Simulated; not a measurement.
# Simulated STM of W(110)-(2x2)-La, shortbridge site

What would an STM show on W(110)-(2x2)-La, shortbridge site at several biases?

Method: plane-wave DFT, PBE-D3(BJ), built-in PAW, in the first sound run; inputs show where later runs differ.

This is a report of a sequence of runs, with most program output left out.

## (1) Set-up

The cell holds 17 atoms: 16 W and 1 La. Cell: a = 5.473 Å, b = 5.473 Å, c = 27.209 Å, α = 90.0°, β = 90.0°, γ = 70.5°. Vacuum lies along c.

## (2) Relaxing the slab

The structure is relaxed first, because levels and dipoles at a surface follow the positions of the outer atoms.

input.yaml

```yaml
crystal:
  lattice:
    - [5.4732805519, 0.0, 0.0]
    - [1.8244268506, 5.1602583915, 0.0]
    - [0.0, 0.0, 27.2088599835]
  atoms:
    - { symbol: W, position: [0.0, 0.0, 0.3123982411] }
    - { symbol: W, position: [0.0, 0.5, 0.3123982411] }
    - { symbol: W, position: [0.5, 0.0, 0.3123982411] }
    - { symbol: W, position: [0.5, 0.5, 0.3123982411] }
    - { symbol: W, position: [0.25, 0.25, 0.3945206611] }
    - { symbol: W, position: [0.25, 0.75, 0.3945206611] }
    - { symbol: W, position: [0.75, 0.25, 0.3945206611] }
    - { symbol: W, position: [0.75, 0.75, 0.3945206611] }
    - { symbol: W, position: [0.0, 0.0, 0.4766430811] }
    - { symbol: W, position: [0.0, 0.5, 0.4766430811] }
    - { symbol: W, position: [0.5, 0.0, 0.4766430811] }
    - { symbol: W, position: [0.5, 0.5, 0.4766430811] }
    - { symbol: W, position: [0.25, 0.25, 0.5587655012] }
    - { symbol: W, position: [0.25, 0.75, 0.5587655012] }
    - { symbol: W, position: [0.75, 0.25, 0.5587655012] }
    - { symbol: W, position: [0.75, 0.75, 0.5587655012] }
    - { symbol: La, position: [0.0, 0.25, 0.6876017589] }
kpoints:
  mp_grid: { grid: [6, 6, 1] }
hamiltonian:
  xc: pbe
  dispersion: d3bj
scf:
  occupations: { method: fermi_dirac, width: 0.1 }
  convergence: { dr2_threshold: 1.0e-08 }
efield:
  axis: 3
  dipole_correction: true
  ramp_position: 0.97
  ramp_width: 0.06
relax:
  f_tol: 0.015
  max_steps: 90
  constraints: [{ sites: [0, 1, 2, 3, 4, 5, 6, 7] }]
output:
  write_potential: true
  write_density: true
  volumetric_format: npy
```

Command:

```console
> dft run input.yaml --threads 4 --pin off --max-ram 12288MiB --backend cpu --events-out ev --progress --plain --runs-dir out
```

It took 13 min on 4 threads of Arm Neoverse V1, shared host; peak memory 3 GiB.

Relaxation path:

| step | energy less that of the first step (eV) | largest force component (eV/Å) |
| --- | --- | --- |
| 1 | 0.0000 | 2.3104 |
| 2 | -0.4666 | 2.0825 |
| 3 | -0.7799 | 1.8074 |
| 4 | -1.2204 | 2.1747 |
| 5 | -1.5963 | 1.3879 |
| 6 | -1.8106 | 0.3484 |
| 7 | -1.8567 | 0.1224 |
| 8 | -1.8634 | 0.0229 |
| 9 | -1.8635 | 0.0045 |

The run keeps the 2 symmetry operations that it works with, so distortions that break them were not tested.

The atoms that moved most (Å):

| atom | dx | dy | dz | length |
| --- | --- | --- | --- | --- |
| La17 | 0.000 | 0.000 | -1.092 | 1.092 |
| W13 | 0.014 | -0.050 | -0.067 | 0.085 |
| W15 | -0.014 | 0.050 | -0.067 | 0.085 |
| W14 | -0.009 | -0.022 | 0.025 | 0.035 |
| W16 | 0.009 | 0.022 | 0.025 | 0.035 |
| W11 | 0.001 | -0.013 | 0.007 | 0.015 |
| W12 | -0.001 | 0.013 | 0.007 | 0.015 |
| W9 | 0.004 | -0.012 | 0.003 | 0.013 |

This step gave:

* energy at zero smearing: -172405.3909 eV
* work function, upper face: 2.355 eV
* work function, lower face: 4.892 eV
* dipole along the normal: 0.3959 e·Å
* step between the vacuum levels: -2.537 eV

The relaxation took 9 steps and lowered the energy by 1.9 eV; the largest force on the free atoms ends at 0.0045 eV/Å.

The work function of the upper face is 2.36 eV.

## (3) Band densities for the images

This step: plane-wave DFT, PBE-D3(BJ), built-in PAW; Tersoff-Hamann images.

In the Tersoff-Hamann model the current follows the density of the states between the Fermi level and the bias, at the tip's place. That density is a faint tail, so the mesh is dense, empty bands are added and converged tightly, and narrow windows give the spectrum.

input.yaml

```yaml
crystal:
  lattice:
    - [5.4732805519, 0.0, 0.0]
    - [1.8244268506, 5.1602583915, 0.0]
    - [0.0, 0.0, 27.2088599835]
  atoms:
    - { symbol: W, position: [0.0, 0.0, 0.3123982411] }
    - { symbol: W, position: [0.0, 0.5, 0.3123982411] }
    - { symbol: W, position: [0.5, 0.0, 0.3123982411] }
    - { symbol: W, position: [0.5, 0.5, 0.3123982411] }
    - { symbol: W, position: [0.25, 0.25, 0.3945206611] }
    - { symbol: W, position: [0.25, 0.75, 0.3945206611] }
    - { symbol: W, position: [0.75, 0.25, 0.3945206611] }
    - { symbol: W, position: [0.75, 0.75, 0.3945206611] }
    - { symbol: W, position: [0.0016039607, -0.0024109837, 0.476742713] }
    - { symbol: W, position: [-0.0016039607, 0.5024109837, 0.476742713] }
    - { symbol: W, position: [0.5011333963, -0.002592798, 0.4768911249] }
    - { symbol: W, position: [0.4988666037, 0.502592798, 0.4768911249] }
    - { symbol: W, position: [0.2558136795, 0.240397522, 0.5562968337] }
    - { symbol: W, position: [0.2497757764, 0.745657454, 0.5596693964] }
    - { symbol: W, position: [0.7441863205, 0.259602478, 0.5562968337] }
    - { symbol: W, position: [0.7502242236, 0.754342546, 0.5596693964] }
    - { symbol: La, position: [0.0, 0.25, 0.6474502593] }
kpoints:
  mp_grid: { grid: [12, 12, 1] }
hamiltonian:
  xc: pbe
  dispersion: d3bj
scf:
  occupations: { method: fermi_dirac, width: 0.05 }
  convergence: { dr2_threshold: 1.0e-09 }
  n_extra_bands: 33
efield:
  axis: 3
  dipole_correction: true
  ramp_position: 0.97
  ramp_width: 0.06
output:
  band_densities:
    - { e_range: [-0.1, 0] }
    - { e_range: [-0.5, 0] }
    - { e_range: [-1.0, 0] }
    - { e_range: [0, 0.1] }
    - { e_range: [0, 0.5] }
    - { e_range: [0, 1.0] }
    - { e_range: [-2.0, -1.8] }
    - { e_range: [-1.8, -1.6] }
    - { e_range: [-1.6, -1.4] }
    - { e_range: [-1.4, -1.2] }
    - { e_range: [-1.2, -1.0] }
    - { e_range: [-1.0, -0.8] }
    - { e_range: [-0.8, -0.6] }
    - { e_range: [-0.6, -0.4] }
    - { e_range: [-0.4, -0.2] }
    - { e_range: [-0.2, 0.0] }
    - { e_range: [0.0, 0.2] }
    - { e_range: [0.2, 0.4] }
    - { e_range: [0.4, 0.6] }
    - { e_range: [0.6, 0.8] }
    - { e_range: [0.8, 1.0] }
    - { e_range: [1.0, 1.2] }
    - { e_range: [1.2, 1.4] }
    - { e_range: [1.4, 1.6] }
    - { e_range: [1.6, 1.8] }
    - { e_range: [1.8, 2.0] }
  band_residual_tolerance: 0.0001
  dos: { projected: true, e_range: [-5, 4] }
  write_potential: true
  write_density: true
  volumetric_format: npy
```

Elapsed: 18 min, on 4 threads; peak memory 8.5 GiB; 73 min of CPU time.

Numbers from this step:

- energy at zero smearing: -172405.3655 eV
- work function, upper face: 2.325 eV
- work function, lower face: 4.893 eV
- dipole along the normal: 0.4008 e·Å
- decay constant at -0.1 V: 0.7388 Å⁻¹
- decay constant at -0.5 V: 0.7679 Å⁻¹
- decay constant at -1 V: 0.7857 Å⁻¹
- decay constant at +0.1 V: 0.7076 Å⁻¹
- decay constant at +0.5 V: 0.6918 Å⁻¹
- decay constant at +1 V: 0.5814 Å⁻¹
- step between the vacuum levels: -2.568 eV

Tip height over the top atom over a1 and a2. Constant current at the density 4.176e-04 e/Å^3, sample bias +0.1 V.

Ten even steps from '0' (1.72 Å) to '9' (3.02 Å):
```
45555554432100122344
33444443321000011223
22233332210000001112
11122211100000001111
11111110000000111111
11111000000011122211
22111000000122333322
33221100001233444443
44432210012344555555
66554322123455667766
77765443233456778887
88877654334566788888
99887765444567789999
99998876544567789999
99999876554556789999
99999877654456788999
99999877654445677889
88888876654334567788
77888776543323445677
66677665543212234556
```
Columns: a1 from 0 to 0.95; rows upwards: a2 from 0 to 0.95.

Tip height over the top atom over a1 and a2. Constant current at the density 1.458e-03 e/Å^3, sample bias +1 V.

Ten even steps from '0' (3.74 Å) to '9' (4.19 Å):
```
66665443222223345666
66554432211112334556
55544321100011233455
55443221000001223445
44443211000001123444
55443221000001223445
55543321100011234455
66554332111122344556
66665433222223445666
77766543333334556677
88877654433445567788
99887665444455677889
99988766555556778899
99998776555556788999
99998876655566788999
99998876555556778999
99988776555556678899
99887765544445667889
88877655443344567788
77766554333333456677
```
Columns: a1 from 0 to 0.95; rows upwards: a2 from 0 to 0.95.

Tip height over the top atom over a1 and a2. Constant current at the density 3.240e-05 e/Å^3, sample bias -0.1 V.

Ten even steps from '_' (3.79 Å) to '@' (4.21 Å):
```
==++++++++====----::::......::::----====
--------------::::......____....::::::--
::::::::::::::......____________......::
..............____________________......
..........______________________........
........____________________............
::::......____________......::::::::::::
----::::::....____......::::------------
======----::::......::::----====++++++++
**++++====----::::::----==++++**********
####****++====--------==++++**##########
%%%%####****++========++++**####%%%%%%%%
@@@@%%%%####**++++++++++****##%%%%@@@@@@
@@@@@@@@%%####**++++++++****##%%@@@@@@@@
@@@@@@@@%%%%##****++++++****##%%%%@@@@@@
@@@@@@@@@@%%##****++++++++**####%%@@@@@@
@@@@@@@@%%%%##****++++++++++**####%%%%@@
%%%%%%%%%%####**++++========++****####%%
############**++++==--------====++****##
************++++==----::::::----====++++
```
Columns: a1 from 0 to 0.95; rows upwards: a2 from 0 to 0.95.

Tip height over the top atom over a1 and a2. Constant current at the density 1.784e-03 e/Å^3, sample bias -1 V.

Values in Å, 12 rows by 16 columns, each cell a mean:
```
2.41 2.44 2.46 2.45 2.39 2.30 2.18 2.02 1.86 1.78 1.79 1.88 2.02 2.14 2.25 2.34
2.18 2.20 2.20 2.18 2.13 2.05 1.94 1.83 1.71 1.67 1.70 1.77 1.88 1.98 2.06 2.13
2.06 2.06 2.03 1.99 1.91 1.84 1.75 1.68 1.64 1.66 1.71 1.79 1.88 1.95 2.01 2.05
2.11 2.07 2.01 1.94 1.83 1.75 1.68 1.65 1.69 1.78 1.88 1.97 2.05 2.10 2.12 2.13
2.30 2.24 2.15 2.05 1.92 1.81 1.74 1.74 1.83 1.97 2.11 2.22 2.31 2.35 2.36 2.34
2.56 2.49 2.39 2.28 2.12 1.98 1.89 1.89 2.01 2.17 2.33 2.46 2.56 2.60 2.62 2.60
2.81 2.76 2.68 2.57 2.40 2.25 2.13 2.08 2.17 2.32 2.49 2.63 2.75 2.81 2.84 2.84
2.96 2.92 2.85 2.76 2.61 2.46 2.32 2.22 2.25 2.38 2.54 2.69 2.82 2.90 2.95 2.97
3.02 3.00 2.95 2.88 2.75 2.60 2.45 2.32 2.28 2.37 2.52 2.67 2.82 2.91 2.98 3.01
3.00 2.99 2.96 2.91 2.80 2.67 2.52 2.36 2.25 2.28 2.40 2.55 2.72 2.83 2.91 2.97
2.88 2.90 2.89 2.84 2.75 2.64 2.49 2.33 2.17 2.14 2.22 2.36 2.54 2.67 2.76 2.84
2.70 2.72 2.73 2.70 2.63 2.53 2.39 2.22 2.05 1.97 2.01 2.12 2.29 2.43 2.54 2.63
```
Columns: a1 from 0 to 0.95; rows upwards: a2 from 0 to 0.95.

Density over a1 and a2. Constant height 4 Å over the top atom, sample bias -0.1 V.

Ten even steps from '_' (2.45 × 1e-5 e/Å³) to '@' (4.55 × 1e-5 e/Å³):
```
--------------::::..............::::::--
::::::::::::::......____________......::
................____________________....
........________________________________
________________________________________
..________________________________......
......____________________..............
::::......____________......::::::::::::
----::::::..............::::------------
======----::::......::::----====++++++++
****++====----::::::::----==++++********
####****++====----------==++****####%%##
%%%%%%##**++++==------====++**##%%%%@@@@
@@@@@@%%##**++++========++++**##%%@@@@@@
@@@@@@@@%%##**++==========++**##%%@@@@@@
@@@@@@@@%%##**++++========++++**##%%@@@@
%%@@@@%%%%##**++====------==++++**##%%%%
####%%####****++==----------====++****##
**********++++==----::::::::----====++**
==++++++++====----::::......::::----====
```
Columns: a1 from 0 to 0.95; rows upwards: a2 from 0 to 0.95.

Local density of states 4 A over the top atom against energy, zero at the Fermi level; values in e/(Å³ eV):

| energy (eV) | mean over the cell | over La (atom 17) |
| --- | --- | --- |
| -1.90 | 3.0e-5 | 6.1e-5 |
| -1.70 | 3.0e-5 | 7.3e-5 |
| -1.50 | 5.8e-5 | 1.2e-4 |
| -1.30 | 7.4e-5 | 1.4e-4 |
| -1.10 | 6.7e-5 | 1.4e-4 |
| -0.90 | 1.0e-4 | 1.8e-4 |
| -0.70 | 7.2e-5 | 1.2e-4 |
| -0.50 | 1.9e-4 | 3.1e-4 |
| -0.30 | 2.2e-4 | 4.0e-4 |
| -0.10 | 3.5e-4 | 5.5e-4 |
| -0.05 | 3.2e-4 | 4.6e-4 |
| 0.05 | 5.5e-4 | 8.3e-4 |
| 0.10 | 7.6e-4 | 0.00121 |
| 0.30 | 5.5e-4 | 9.6e-4 |
| 0.50 | 8.6e-4 | 0.00137 |
| 0.70 | 0.00157 | 0.00192 |
| 0.90 | 0.00356 | 0.00391 |
| 1.10 | 0.00360 | 0.00433 |
| 1.30 | 0.00337 | 0.00339 |
| 1.50 | 0.00466 | 0.00976 |
| 1.70 | 0.00309 | 0.00540 |
| 1.90 | 0.00375 | 0.00593 |

States from -1 to 0 eV. Table of planar mean of the window's density by height over the top atom:

| height over the top atom (Å) | planar mean of the window's density (e/Å³) |
| --- | --- |
| 1.50 | 0.00644 |
| 1.75 | 0.00479 |
| 2.00 | 0.00351 |
| 2.25 | 0.00252 |
| 2.50 | 0.00178 |
| 2.75 | 0.00125 |
| 3.00 | 8.6e-4 |
| 3.25 | 5.9e-4 |
| 3.50 | 4.1e-4 |
| 3.75 | 2.8e-4 |
| 4.00 | 1.9e-4 |
| 4.25 | 1.3e-4 |
| 4.50 | 8.4e-5 |
| 4.75 | 5.6e-5 |
| 5.00 | 3.7e-5 |
| 5.25 | 2.5e-5 |
| 5.50 | 1.6e-5 |
| 5.75 | 1.1e-5 |
| 6.00 | 7.0e-6 |
| 6.25 | 4.6e-6 |
| 6.50 | 3.0e-6 |
| 6.75 | 1.9e-6 |
| 7.00 | 1.3e-6 |
| 7.25 | 8.1e-7 |

Projected DOS per atom over height of the atomic layer and energy from the Fermi level. Layers: W4 W4 W4 W4 La from below.

Ten even steps from '0' (0.1 states/eV) to '9' (26.2 states/eV), each cell a mean:
```
00001
00009
00005
00001
00000
00000
00000
00000
00000
00000
00000
00000
00000
00000
00000
00000
00000
00000
00000
00000
00000
00000
```
Columns: height of the atomic layer (Å) from 8.5 to 17.6; rows upwards: energy from the Fermi level (eV) from -4.97 to 2.1.

Band density in the ca plane at fractional y = 0.240, with atoms of W and La within 0.2 Å of it.

Ten steps, logarithmic in the rise over the least value, from '0' (0.00 × 1e-2 Å⁻³) to '9' (2.77 × 1e-2 Å⁻³), each cell a mean:
```
65444554433333444565667888776543211000000000
55444566544333445687788987777643211000000000
55445666654443346888899886676543211000000000
55555666754443348987898765555443211000000000
55555666654443347988777654444432210000000000
65445566544443335677766543333322110000000000
65444555443344444566665433332222110000000000
65444454443344444566665433332222110000000000
65445555544444345567765543333322110000000000
55555666544443347888776654444332110000000000
55556766654443348988888765555433211000000000
55455666654433347888899876666543211000000000
55444666644333345788789987777643211000000000
65444555443333445566678887776543211000000000
65444444333333444555566778866543211000000000
```
Columns run along c (16.0 Å, from fractional 0.31 to 0.90 of the cell), rows up along a (5.5 Å). Atoms in or near the plane, at fractional coordinates: W at (0.39, 0.25), W at (0.39, 0.75), W at (0.56, 0.26), W at (0.56, 0.74), La at (0.65, 0.00).

Band density in the ca plane at fractional y = 0.240, with atoms of W and La within 0.2 Å of it.

Ten steps, logarithmic in the rise over the least value, from '0' (0.00 Å⁻³) to '9' (0.15 Å⁻³), each cell a mean:
```
65434454433344444555577777766543211000000000
65444566544443445687788886777643211000000000
55445666654433346788899875676543211000000000
54445666654433247987898764455432210000000000
55445666644433247987777654333332110000000000
65444566543344335667765543222221110000000000
65433454433344444567655433222211100000000000
65433444433344444567654432222211100000000000
65444555433344335567755433222221100000000000
55445666544443247888766543333322110000000000
55455666654433248987788764444432210000000000
55445666654433347888899875566543211000000000
55444566544333345788789886777543211000000000
65434555433344444566678887776643211000000000
65433444333344444445566667766543211000000000
```
Columns run along c (16.0 Å, from fractional 0.31 to 0.90 of the cell), rows up along a (5.5 Å). Atoms in or near the plane, at fractional coordinates: W at (0.39, 0.25), W at (0.39, 0.75), W at (0.56, 0.26), W at (0.56, 0.74), La at (0.65, 0.00).

Band density in the ca plane at fractional y = 0.240, with atoms of W and La within 0.2 Å of it.

Ten steps, logarithmic in the rise over the least value, from '0' (0.00 Å⁻³) to '9' (0.22 Å⁻³), each cell a mean:
```
76544555444455555566777877766643211000000000
76555676644444456798888887777643211000000000
65556777754443456899998876666543211000000000
65556767765443358988898765455432210000000000
65556677654443357998877654333322110000000000
76555666544444446778866543332221100000000000
76544555444455445578765443322221100000000000
76544555443455545678765443222211100000000000
76555566544444445678865543322221100000000000
66556677655443357988876554333322110000000000
65556767765443358998887764444432110000000000
65556767764443357898998875565543210000000000
66555677654444456898898876776543211000000000
76544566544444455677788887777643211000000000
76544455433455554556677777766653211000000000
```
Columns run along c (16.0 Å, from fractional 0.31 to 0.90 of the cell), rows up along a (5.5 Å). Atoms in or near the plane, at fractional coordinates: W at (0.39, 0.25), W at (0.39, 0.75), W at (0.56, 0.26), W at (0.56, 0.74), La at (0.65, 0.00).

By hand: a state at energy E under a flat barrier decays with κ = 0.512 √(barrier in eV) Å⁻¹. For the window at +0.1 V the mean barrier is 2.33 − (+0.05) = 2.28 eV, so κ = 0.77 Å⁻¹ for states at the zone centre; the fit gives 0.71 Å⁻¹. It is smaller, as where the barrier has not reached its full height so near the surface.

Over the biases and setpoints the corrugation runs from 0.42 to 1.4 Å.

## (4) Another functional: hamiltonian.xc = "r2scan"

This step: plane-wave DFT, r2SCAN, built-in PAW; Tersoff-Hamann images, but for the change named below.

The geometry is kept and the functional is r2SCAN; other changes against the main runs: but for the change named below files, cutoff 420 → 500 and no dispersion term, which doesn't act on the electrons.

input.yaml, the sections that differ from step 3:

```yaml
hamiltonian:
  xc: r2scan
output:
  band_densities: [{ e_range: [-0.5, 0] }, { e_range: [0, 0.5] }]
  write_potential: true
  write_density: true
  volumetric_format: npy
# crystal, kpoints, scf, efield: as in step 3
```

Wall time 15 min (4 threads); peak memory 12 GiB; 60 min of CPU time.

Numbers from this step:

| Quantity | Value |
| --- | --- |
| energy at zero smearing | -172610.1434 eV |
| work function, upper face | 2.254 eV |
| work function, lower face | 4.986 eV |
| dipole along the normal | 0.4265 e·Å |
| decay constant at -0.5 V | 0.7623 Å⁻¹ |
| decay constant at +0.5 V | 0.6933 Å⁻¹ |
| corrugation at +0.5 V, setpoint from 2.5 Å | 1.458 Å |
| step between the vacuum levels | -2.732 eV |

The work function comes to 2.25 eV, -0.07 eV from the first level.

[end of part 1 of 2]

[Logs are printed without paths, hosts, clocks, repeated set-up lines and the standing remarks that a program may print on its own settings, such as how far it seeks lower states.]

[Hosts, paths, dates, database ids (printed as entryN), source tags and the programs' standing remarks are cut or masked in the printed files.]
